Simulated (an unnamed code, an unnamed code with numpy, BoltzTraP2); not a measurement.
# CsKH2 (invented, alpha-NaFeO2 type): band edges, effective masses and transport, part 2 of 2

How do electrons and holes move in CsKH2 (invented, alpha-NaFeO2 type)? Find the band edges, their curvature and the transport coefficients against doping.

unnamed code; DFT LDA, scalar-relativistic, plane waves, PAW.

So far, gap on the ground-state mesh (eV): step 2 (a first look on a coarse mesh) 2.06; step 3 (relaxing the structure) 2.08; step 4 (tight relaxation) 2.08; step 5 (band mesh and path) 2.08.

### 7. Boltzmann transport at constant relaxation time

Boltzmann transport with one relaxation time: doping only moves the chemical potential, and τ drops out of the Seebeck and Hall coefficients.

This step: DFT LDA, scalar-relativistic, plane waves, PAW (unnamed code with numpy post-processing).

Numbers from this step:

```
hole density-of-states mass at 300 K     : 0.785 m_e, all valleys
electron density-of-states mass at 300 K : 1.06 m_e, all valleys; rough where light
gap used                                 : 1.981 eV
```

Rigid bands, constant relaxation time; rows that the mesh does not resolve are left out; y agrees with x. Transport, by row, the first 40 of 48 rows:

| T (K) | doping (cm^-3, + holes) | mu - E_VBM (eV) | S x (uV/K) | S z (uV/K) | sigma/tau x (1/(Ω m s)) | sigma/tau z (1/(Ω m s)) | kappa_e/tau x (W/(m K s)) | kappa_e/tau z (W/(m K s)) | S² sigma/tau x (W/(m K² s)) | S² sigma/tau z (W/(m K² s)) | R_H, B along z (cm³/C) | Lorenz number (1e-8 V²/K²) | conductivity mass (m_e) | minority/majority carriers | mean S with tau ~ 1/DOS (uV/K) |
| --- | --- | --- | --- | --- | --- | --- | --- | --- | --- | --- | --- | --- | --- | --- | --- |
| 300 | -1.00e21 | 2.276 | -39.7 | -37.3 | 5.88e19 | 3.35e19 | 4.21e14 | 2.36e14 | 9.24e10 | 4.67e10 | -0.00623 | 2.38 | 0.56 | 1.00e-40 | -19.8 |
| 300 | -3.00e20 | 2.124 | -75.5 | -78.5 | 1.91e19 | 1.07e19 | 1.31e14 | 7.39e13 | 1.09e11 | 6.61e10 | -0.0208 | 2.29 | 0.519 | 1.20e-37 | -41.6 |
| 300 | -1.00e20 | 2.045 | -130.2 | -131.5 | 6.65e18 | 3.65e18 | 4.22e13 | 2.38e13 | 1.13e11 | 6.31e10 | -0.0624 | 2.13 | 0.499 | 7.60e-36 | -88.7 |
| 300 | -3.00e19 | 1.993 | -215.9 | -215.6 | 2.02e18 | 1.12e18 | 1.19e13 | 6.70e12 | 9.44e10 | 5.18e10 | -0.208 | 1.97 | 0.491 | 1.90e-34 | -170.3 |
| 300 | -1.00e19 | 1.958 | -305.1 | -304.2 | 6.77e17 | 3.74e17 | 3.86e12 | 2.17e12 | 6.30e10 | 3.46e10 | -0.624 | 1.91 | 0.489 | 2.20e-33 | -257.3 |
| 300 | -3.00e18 | 1.925 | -406.8 | -405.8 | 2.03e17 | 1.12e17 | 1.15e12 | 6.45e11 | 3.36e10 | 1.85e10 | -2.08 | 1.89 | 0.489 | 2.70e-32 | -358.1 |
| 300 | -1.00e18 | 1.896 | -501 | -499.9 | 6.78e16 | 3.75e16 | 3.81e11 | 2.14e11 | 1.70e10 | 9.37e9 | -6.24 | 1.88 | 0.489 | 2.50e-31 | -451.9 |
| 300 | -1.00e17 | 1.836 | -699.1 | -698 | 6.78e15 | 3.75e15 | 3.80e10 | 2.14e10 | 3.31e9 | 1.83e9 | -62.4 | 1.88 | 0.489 | 2.50e-29 | -649.9 |
| 300 | 1.00e17 | 0.1334 | 671.9 | 660.5 | 2.44e15 | 7.11e15 | 1.81e10 | 4.12e10 | 1.10e9 | 3.10e9 | 62.2 | 2.15 | 0.706 | 2.50e-29 | 603.1 |
| 300 | 1.00e18 | 0.0734 | 474.1 | 462.6 | 2.43e16 | 7.10e16 | 1.81e11 | 4.13e11 | 5.47e9 | 1.52e10 | 6.22 | 2.16 | 0.706 | 2.50e-31 | 405.3 |
| 300 | 3.00e18 | 0.044 | 380.9 | 369 | 7.29e16 | 2.13e17 | 5.48e11 | 1.24e12 | 1.06e10 | 2.90e10 | 2.07 | 2.18 | 0.708 | 2.60e-32 | 312 |
| 300 | 1.00e19 | 0.0095 | 282.4 | 269.1 | 2.42e17 | 7.03e17 | 1.87e12 | 4.19e12 | 1.93e10 | 5.09e10 | 0.621 | 2.23 | 0.713 | 2.10e-33 | 212.8 |
| 300 | 3.00e19 | -0.028 | 202.4 | 184.8 | 7.17e17 | 2.06e18 | 5.98e12 | 1.29e13 | 2.94e10 | 7.03e10 | 0.207 | 2.37 | 0.726 | 1.60e-34 | 129.3 |
| 300 | 1.00e20 | -0.0852 | 147.2 | 113.4 | 2.36e18 | 6.26e18 | 2.26e13 | 4.40e13 | 5.11e10 | 8.05e10 | 0.0613 | 2.71 | 0.77 | 5.30e-36 | 49.8 |
| 300 | 3.00e20 | -0.152 | 133.2 | 83.6 | 7.47e18 | 1.47e19 | 6.21e13 | 1.09e14 | 1.33e11 | 1.02e11 | 0.0197 | 2.63 | 0.856 | 1.30e-37 | -4.3 |
| 300 | 1.00e21 | -0.2347 | 84.9 | 60.8 | 2.60e19 | 3.33e19 | 1.75e14 | 2.34e14 | 1.87e11 | 1.23e11 | 0.00558 | 2.28 | 0.992 | 1.60e-39 | 16.6 |
| 600 | -1.00e21 | 2.266 | -77.4 | -70.7 | 5.81e19 | 3.24e19 | 7.95e14 | 4.10e14 | 3.48e11 | 1.62e11 | -0.00623 | 2.24 | 0.569 | 6.50e-21 | -39.8 |
| 600 | -3.00e20 | 2.105 | -137.7 | -138.2 | 1.86e19 | 1.05e19 | 2.39e14 | 1.29e14 | 3.53e11 | 2.01e11 | -0.0208 | 2.12 | 0.531 | 4.90e-19 | -88.1 |
| 600 | -1.00e20 | 2.012 | -212.7 | -214.4 | 6.40e18 | 3.57e18 | 7.81e13 | 4.29e13 | 2.90e11 | 1.64e11 | -0.0625 | 2.03 | 0.516 | 8.80e-18 | -157.5 |
| 600 | -3.00e19 | 1.936 | -308.5 | -310 | 1.94e18 | 1.08e18 | 2.30e13 | 1.27e13 | 1.85e11 | 1.04e11 | -0.208 | 1.97 | 0.51 | 1.30e-16 | -251.2 |
| 600 | -1.00e19 | 1.875 | -400.8 | -402.2 | 6.50e17 | 3.61e17 | 7.63e12 | 4.23e12 | 1.04e11 | 5.85e10 | -0.625 | 1.95 | 0.509 | 1.30e-15 | -342.9 |
| 600 | -3.00e18 | 1.811 | -503.7 | -505 | 1.95e17 | 1.08e17 | 2.28e12 | 1.27e12 | 4.95e10 | 2.77e10 | -2.08 | 1.95 | 0.508 | 1.40e-14 | -445.6 |
| 600 | -1.00e18 | 1.754 | -598.1 | -599.4 | 6.51e16 | 3.62e16 | 7.60e11 | 4.22e11 | 2.33e10 | 1.30e10 | -6.25 | 1.95 | 0.508 | 1.30e-13 | -539.9 |
| 600 | -1.00e17 | 1.634 | -796.4 | -797.7 | 6.51e15 | 3.62e15 | 7.60e10 | 4.22e10 | 4.13e9 | 2.30e9 | -62.5 | 1.94 | 0.508 | 1.30e-11 | -738.2 |
| 600 | 1.00e17 | 0.3389 | 855.7 | 794.9 | 2.41e15 | 5.25e15 | 4.40e10 | 6.93e10 | 1.77e9 | 3.32e9 | 59.5 | 2.6 | 0.839 | 1.30e-11 | 702.6 |
| 600 | 1.00e18 | 0.2197 | 657.6 | 596.8 | 2.41e16 | 5.24e16 | 4.40e11 | 6.93e11 | 1.04e10 | 1.87e10 | 5.95 | 2.6 | 0.839 | 1.30e-13 | 504.3 |
| 600 | 3.00e18 | 0.1625 | 563.5 | 502.6 | 7.24e16 | 1.57e17 | 1.32e12 | 2.07e12 | 2.30e10 | 3.97e10 | 1.98 | 2.6 | 0.84 | 1.40e-14 | 410.1 |
| 600 | 1.00e19 | 0.099 | 462 | 400.8 | 2.41e17 | 5.19e17 | 4.37e12 | 6.88e12 | 5.15e10 | 8.33e10 | 0.594 | 2.6 | 0.844 | 1.30e-15 | 307.7 |
| 600 | 3.00e19 | 0.0389 | 373.3 | 311.5 | 7.24e17 | 1.52e18 | 1.29e13 | 2.03e13 | 1.01e11 | 1.47e11 | 0.198 | 2.59 | 0.855 | 1.30e-16 | 216.7 |
| 600 | 1.00e20 | -0.0333 | 286.2 | 224.1 | 2.42e18 | 4.69e18 | 4.02e13 | 6.37e13 | 1.98e11 | 2.36e11 | 0.0587 | 2.52 | 0.888 | 9.80e-18 | 124.4 |
| 600 | 3.00e20 | -0.1092 | 218.5 | 162.7 | 7.29e18 | 1.20e19 | 1.04e14 | 1.62e14 | 3.48e11 | 3.17e11 | 0.0192 | 2.33 | 0.956 | 7.50e-19 | 56.5 |
| 600 | 1.00e21 | -0.2083 | 145.7 | 112.3 | 2.37e19 | 2.99e19 | 2.84e14 | 3.83e14 | 5.04e11 | 3.77e11 | 0.0056 | 2.05 | 1.09 | 3.30e-20 | 24.3 |
| 900 | -1.00e21 | 2.249 | -111.2 | -98 | 5.71e19 | 3.08e19 | 1.11e15 | 5.16e14 | 7.06e11 | 2.95e11 | -0.00623 | 2.1 | 0.583 | 5.20e-14 | -61 |
| 900 | -3.00e20 | 2.073 | -185.4 | -180 | 1.81e19 | 1.01e19 | 3.36e14 | 1.65e14 | 6.23e11 | 3.26e11 | -0.0208 | 2.01 | 0.548 | 1.70e-12 | -127 |
| 900 | -1.00e20 | 1.96 | -268.4 | -265.1 | 6.17e18 | 3.43e18 | 1.11e14 | 5.56e13 | 4.45e11 | 2.41e11 | -0.0626 | 1.96 | 0.536 | 2.10e-11 | -206.4 |
| 900 | -3.00e19 | 1.856 | -367.6 | -364.9 | 1.87e18 | 1.04e18 | 3.32e13 | 1.67e13 | 2.52e11 | 1.38e11 | -0.209 | 1.94 | 0.531 | 2.70e-10 | -304.2 |
| 900 | -1.00e19 | 1.768 | -460.9 | -458.4 | 6.24e17 | 3.47e17 | 1.11e13 | 5.58e12 | 1.33e11 | 7.29e10 | -0.626 | 1.93 | 0.53 | 2.60e-9 | -397.1 |
| 900 | -3.00e18 | 1.673 | -564.2 | -561.7 | 1.88e17 | 1.04e17 | 3.31e12 | 1.67e12 | 5.97e10 | 3.29e10 | -2.09 | 1.93 | 0.529 | 2.90e-8 | -500.2 |
| 900 | -1.00e18 | 1.588 | -658.7 | -656.2 | 6.25e16 | 3.47e16 | 1.10e12 | 5.58e11 | 2.71e10 | 1.50e10 | -6.26 | 1.92 | 0.529 | 2.60e-7 | -594.7 |
| 900 | -1.00e17 | 1.409 | -857 | -854.5 | 6.25e15 | 3.48e15 | 1.11e11 | 5.64e10 | 4.59e9 | 2.54e9 | -62.6 | 1.93 | 0.529 | 2.60e-5 | -793 |

Mean of the diagonal. Table of Seebeck coefficient by p-type doping:

| p-type doping (cm^-3) | 300 K (μV/K) | 600 K (μV/K) | 900 K (μV/K) |
| --- | --- | --- | --- |
| 1.0e17 | 668 | 835 | 929 |
| 1.0e18 | 470 | 637 | 731 |
| 3.0e18 | 377 | 543 | 636 |
| 1.0e19 | 278 | 442 | 533 |
| 3.0e19 | 196 | 353 | 440 |
| 1.0e20 | 136 | 266 | 342 |
| 3.0e20 | 117 | 200 | 259 |
| 1.0e21 | 76.9 | 135 | 176 |

Table of density of states by energy, zero at the valence-band maximum; read off at these points:

| energy (eV) | density of states (states/eV/cell) |
| --- | --- |
| -1.50 | 0.668 |
| -1.40 | 0.904 |
| -1.30 | 1.88 |
| -1.20 | 3.51 |
| -1.10 | 4.14 |
| -1.00 | 3.31 |
| -0.90 | 2.60 |
| -0.80 | 2.39 |
| -0.70 | 2.59 |
| -0.60 | 3.87 |
| -0.56 | 5.81 |
| -0.50 | 4.71 |
| -0.40 | 3.15 |
| -0.30 | 1.79 |
| -0.20 | 0.886 |
| -0.10 | 0.153 |
| 0.00 | 0.014 |
| 0.10 | 0 |
| 0.20 | 0 |
| 0.30 | 0 |
| 0.40 | 0 |
| 0.50 | 0 |
| 0.60 | 0 |
| 0.70 | 0 |
| 0.80 | 0 |
| 0.90 | 0 |
| 1.00 | 0 |
| 1.10 | 0 |
| 1.20 | 0 |
| 1.30 | 0 |
| 1.40 | 0 |
| 1.50 | 0 |
| 1.60 | 0 |
| 1.70 | 0 |
| 1.80 | 0 |
| 1.90 | 0 |
| 2.00 | 0.097 |
| 2.10 | 0.264 |
| 2.20 | 0.468 |
| 2.30 | 0.608 |
| 2.40 | 0.778 |
| 2.50 | 0.975 |
| 2.60 | 1.17 |
| 2.70 | 1.26 |
| 2.80 | 1.36 |
| 2.90 | 1.54 |
| 3.00 | 1.82 |
| 3.10 | 2.00 |
| 3.20 | 1.99 |
| 3.26 | 2.13 |
| 3.30 | 2.07 |
| 3.40 | 1.74 |

Settings: bands on 18×18×18 points, 3239 star functions (5 a point), sums on 120×120×120; no shift of the gap.

The thermal density-of-states mass of electrons, 1.1 mₑ, agrees with 1.0 mₑ from the curvature and the valley count.

### 8. BoltzTraP2

A public code on the same bands checks the own sums.

This step: DFT LDA, scalar-relativistic, plane waves, PAW; rigid bands, constant relaxation time (BoltzTraP2 26.3.1).

Launch:

```sh
btp2 -vv -n 2 interpolate -m 8 -e -0.11 -E 0.11 boltztrap.boltztrap
btp2 -vv -n 2 integrate interpolation.bt2 300:1000:300
```

It took 5.9 s on 2 threads of Arm Neoverse V2, shared host; peak memory 0.71 GiB; 6.6 s of CPU time.

Resolved: 1.6 or more steps of the interpolation mesh to the thermal or Fermi wavevector, and some 400 points in the thermal shell; interpolated between the rows of .condtens and .halltens to the stated doping; y agrees with x. Transport, by row:

| T (K) | doping (cm^-3, + holes) | mu - E_VBM (eV) | S x (uV/K) | S z (uV/K) | sigma/tau x (1/(Ω m s)) | sigma/tau z (1/(Ω m s)) | kappa_e/tau x (W/(m K s)) | kappa_e/tau z (W/(m K s)) | R_H xyz, B along z (cm³/C) | resolved by the mesh |
| --- | --- | --- | --- | --- | --- | --- | --- | --- | --- | --- |
| 300 | -1.00e21 | 2.276 | -39.8 | -37.6 | 5.89e19 | 3.36e19 | 4.19e14 | 2.36e14 | -0.00621 | yes |
| 300 | -3.00e20 | 2.124 | -75.5 | -78.9 | 1.91e19 | 1.07e19 | 1.31e14 | 7.41e13 | -0.0208 | yes |
| 300 | -1.00e20 | 2.046 | -130.3 | -131.5 | 6.65e18 | 3.65e18 | 4.24e13 | 2.38e13 | -0.0624 | yes |
| 300 | -3.00e19 | 1.993 | -216.1 | -214.3 | 2.03e18 | 1.12e18 | 1.19e13 | 6.82e12 | -0.207 | yes |
| 300 | -1.00e19 | 1.958 | -306 | -301.3 | 6.77e17 | 3.79e17 | 3.82e12 | 2.24e12 | -0.624 | yes |
| 300 | -1.00e18 | 1.896 | -502.3 | -495.9 | 6.75e16 | 3.82e16 | 3.75e11 | 2.23e11 | -6.26 | yes |
| 300 | 1.00e18 | 0.0734 | 474 | 460.3 | 2.42e16 | 7.14e16 | 1.81e11 | 4.22e11 | 6.26 | yes |
| 300 | 1.00e19 | 0.0094 | 282.4 | 267.6 | 2.41e17 | 7.05e17 | 1.88e12 | 4.26e12 | 0.625 | yes |
| 300 | 3.00e19 | -0.0283 | 202.6 | 184.2 | 7.15e17 | 2.06e18 | 6.02e12 | 1.31e13 | 0.207 | yes |
| 300 | 1.00e20 | -0.0856 | 148.7 | 114.3 | 2.36e18 | 6.26e18 | 2.26e13 | 4.41e13 | 0.0613 | yes |
| 300 | 3.00e20 | -0.1521 | 132.8 | 83.4 | 7.50e18 | 1.47e19 | 6.21e13 | 1.09e14 | 0.0196 | yes |
| 300 | 1.00e21 | -0.2348 | 85.4 | 60.8 | 2.60e19 | 3.33e19 | 1.75e14 | 2.34e14 | 0.00556 | yes |
| 600 | -1.00e21 | 2.266 | -77.3 | -70.7 | 5.81e19 | 3.25e19 | 7.94e14 | 4.09e14 | -0.00623 | yes |
| 600 | -3.00e20 | 2.105 | -137.6 | -138.4 | 1.87e19 | 1.05e19 | 2.39e14 | 1.29e14 | -0.0208 | yes |
| 600 | -1.00e20 | 2.012 | -212.7 | -214.3 | 6.41e18 | 3.57e18 | 7.81e13 | 4.30e13 | -0.0624 | yes |
| 600 | -3.00e19 | 1.936 | -308.5 | -309.5 | 1.95e18 | 1.08e18 | 2.30e13 | 1.28e13 | -0.208 | yes |
| 600 | -1.00e19 | 1.875 | -400.9 | -401.5 | 6.51e17 | 3.62e17 | 7.62e12 | 4.26e12 | -0.624 | yes |
| 600 | -1.00e18 | 1.754 | -598.2 | -598.7 | 6.52e16 | 3.63e16 | 7.57e11 | 4.25e11 | -6.25 | yes |
| 600 | 1.00e18 | 0.2196 | 658 | 596.5 | 2.41e16 | 5.25e16 | 4.39e11 | 6.95e11 | 5.95 | yes |
| 600 | 1.00e19 | 0.0989 | 462.5 | 400.7 | 2.42e17 | 5.19e17 | 4.36e12 | 6.91e12 | 0.594 | yes |
| 600 | 3.00e19 | 0.0387 | 373.7 | 311.5 | 7.24e17 | 1.52e18 | 1.28e13 | 2.04e13 | 0.197 | yes |
| 600 | 1.00e20 | -0.0335 | 286.6 | 224.4 | 2.42e18 | 4.69e18 | 4.01e13 | 6.37e13 | 0.0586 | yes |
| 600 | 3.00e20 | -0.1094 | 218.5 | 162.9 | 7.30e18 | 1.20e19 | 1.04e14 | 1.62e14 | 0.0191 | yes |
| 600 | 1.00e21 | -0.2083 | 145.7 | 112.3 | 2.38e19 | 2.99e19 | 2.84e14 | 3.83e14 | 0.00559 | yes |
| 900 | -1.00e21 | 2.249 | -111.1 | -97.9 | 5.70e19 | 3.08e19 | 1.11e15 | 5.16e14 | -0.00624 | yes |
| 900 | -3.00e20 | 2.073 | -185.3 | -180 | 1.81e19 | 1.01e19 | 3.36e14 | 1.65e14 | -0.0208 | yes |
| 900 | -1.00e20 | 1.96 | -268.4 | -265.1 | 6.18e18 | 3.44e18 | 1.11e14 | 5.57e13 | -0.0625 | yes |
| 900 | -3.00e19 | 1.856 | -367.6 | -364.8 | 1.87e18 | 1.04e18 | 3.32e13 | 1.68e13 | -0.209 | yes |
| 900 | -1.00e19 | 1.768 | -460.9 | -458.2 | 6.25e17 | 3.47e17 | 1.10e13 | 5.60e12 | -0.626 | yes |
| 900 | -1.00e18 | 1.588 | -658.6 | -656 | 6.26e16 | 3.48e16 | 1.10e12 | 5.59e11 | -6.26 | yes |
| 900 | 1.00e18 | 0.4116 | 750.1 | 693.1 | 2.25e16 | 3.65e16 | 4.19e11 | 6.54e11 | 5.8 | yes |
| 900 | 1.00e19 | 0.2324 | 552.4 | 495.7 | 2.25e17 | 3.63e17 | 4.17e12 | 6.50e12 | 0.58 | yes |
| 900 | 3.00e19 | 0.1459 | 459.2 | 403.2 | 6.73e17 | 1.08e18 | 1.24e13 | 1.92e13 | 0.193 | yes |
| 900 | 1.00e20 | 0.0481 | 359.8 | 306.5 | 2.23e18 | 3.45e18 | 3.96e13 | 6.12e13 | 0.0577 | yes |
| 900 | 3.00e20 | -0.0474 | 274.2 | 227.6 | 6.62e18 | 9.42e18 | 1.09e14 | 1.64e14 | 0.0191 | yes |
| 900 | 1.00e21 | -0.1664 | 185.9 | 155.3 | 2.10e19 | 2.56e19 | 3.07e14 | 4.27e14 | 0.00562 | yes |

Where its mesh resolves the carriers it lies within 2 µV/K of the own sums, in the mean over directions.

### 9. Transport again, with the gap or the interpolation changed

Another number of star functions tests whether the interpolation has settled.

This step: DFT LDA, scalar-relativistic, plane waves, PAW (unnamed code with numpy post-processing).

Numbers from this step:

* hole density-of-states mass at 300 K: 0.787 m_e, all valleys

Mean of the diagonal. Seebeck coefficient against n-type doping:

| n-type doping (cm^-3) | 300 K (μV/K) | 600 K (μV/K) | 900 K (μV/K) |
| --- | --- | --- | --- |
| 1.0e17 | -699 | -797 | -856 |
| 1.0e18 | -501 | -599 | -658 |
| 3.0e18 | -407 | -505 | -564 |
| 1.0e19 | -305 | -402 | -460 |
| 3.0e19 | -216 | -310 | -367 |
| 1.0e20 | -131 | -214 | -268 |
| 3.0e20 | -76.7 | -138 | -184 |
| 1.0e21 | -38.7 | -75.1 | -107 |

Mean of the diagonal. The Seebeck coefficient by p-type doping:

| p-type doping (cm^-3) | 300 K (μV/K) | 600 K (μV/K) | 900 K (μV/K) |
| --- | --- | --- | --- |
| 1.0e17 | 670 | 835 | 929 |
| 1.0e18 | 472 | 637 | 731 |
| 3.0e18 | 379 | 543 | 636 |
| 1.0e19 | 280 | 442 | 533 |
| 3.0e19 | 197 | 352 | 440 |
| 1.0e20 | 135 | 265 | 342 |
| 3.0e20 | 116 | 199 | 258 |
| 1.0e21 | 77 | 135 | 176 |

Settings: bands on 18×18×18 points, 671 star functions (1 a point), sums on 72×72×72; no shift of the gap.

For p-type 1e18 cm⁻³ at 900 K the Seebeck coefficient goes from 731 to 731 µV/K.

### 10. Another input tried

In this try the input is made faulty on purpose, to show what that does.

An input tried on the way.

This step: DFT LDA, scalar-relativistic, plane waves, PAW (unnamed code).

Contents of input.yaml:

```yaml
crystal:
  lattice:
    - [2.0240506638, 1.1685861956, 6.8085142384]
    - [-2.0240506638, 1.1685861956, 6.8085142384]
    - [0.0, -2.3371723912, 6.8085142384]
  atoms:
    - { symbol: K, position: [1.0, 0.0, 0.0] }
    - { symbol: Cs, position: [0.5, 0.5, 0.5] }
    - { symbol: H, position: [0.2593434928, 0.2593434928, 0.2593434928] }
    - { symbol: H, position: [0.7406565072, 0.7406565072, 0.7406565072] }
kpoints:
  mp_grid: { grid: [10, 10, 10] }
hamiltonian:
  xc: lda
scf:
  occupations: { method: fixed }
output:
  forces: true
  stress: true
  eigenvalues: true
phonons:
  method: dfpt
  qmesh: [2, 2, 2]
  carrier_mobility: {}
```

Launch:

```sh
dft run input.yaml --threads 2 --pin off --max-ram 5120MiB --backend cpu --events-out ev --progress --plain --runs-dir out
```

It took 0.02 s on 2 threads; peak memory 0.031 GiB.

The program refused the input before any cycle.

The program's message: “Error: invalid value for `phonons.carrier_mobility`: set with method: dfpt — the carriers' mobility is built on the displaced supercells of the finite-displacement method alone, not yet on the respons …”

The fault put into the input: carrier mobility asked with linear response; it is built on displaced supercells, so the method must be fd.

### 11. Summary of results

| Quantity | Value |
| --- | --- |
| gap | 1.981 eV, indirect |
| valence-band maximum | Γ |
| conduction-band minimum | F |
| electron masses (mₑ) | 0.365, 0.425, 0.791 |
| electron valleys | 3 |
| hole masses (mₑ) | 0.352, 1.08, 1.08 |
| Seebeck coefficient at 300 K, n-type 1e19 cm⁻³ (x, y, z) | -305, -305, -304 µV/K |
| Seebeck coefficient at 300 K, p-type 1e19 cm⁻³ (x, y, z) | 282, 282, 269 µV/K |

What this shows: CsKH2 (invented, alpha-NaFeO2 type) has an indirect gap of 1.98 eV at this level, from Γ to F, with conductivity masses of 0.47 mₑ (from the curvature) for electrons and 0.64 mₑ for holes. The conduction valley is anisotropic: its heaviest mass is 2.2 times its lightest. A second conduction valley lies only 0.115 eV higher and fills at high doping or temperature. At 1e20 cm⁻³ and 300 K the power factor over τ is larger for electrons, by a factor of 1.6; equal relaxation times are assumed, which favours heavy bands. BoltzTraP2 and the finer own interpolation differ by 0 µV/K in the median over 36 shared points, 1 at most. Between 1e17 and 1e18 cm⁻³ the Seebeck coefficient of holes falls by 198 µV/K, the (k/e) ln 10 = 198 µV/K a decade of a non-degenerate gas. At 300 K and 1e18 cm⁻³ the holes give a Lorenz number of 2.16e-8 V²/K², against 1.86e-8 for one parabolic band: non-parabolic or further bands raise it, and so does an edge that the interpolation resolves poorly, so the value is rough. Semilocal functionals usually give gaps that are too small, and light masses that are too light along with them. Spin–orbit coupling is left out, which can shift and split bands of the heavier elements. The structure was built on a prototype and is not known to exist; its stability against other structures was not tested.

[Launcher and loader lines and one remark on files are left out of these logs.]

[Logs are printed without paths, hosts, clocks, repeated set-up lines and the standing remarks that a program may print on its own settings, such as how far it seeks lower states.]

[Hosts, paths, dates, database ids (printed as entryN), source tags and the programs' standing remarks are cut or masked in the printed files.]
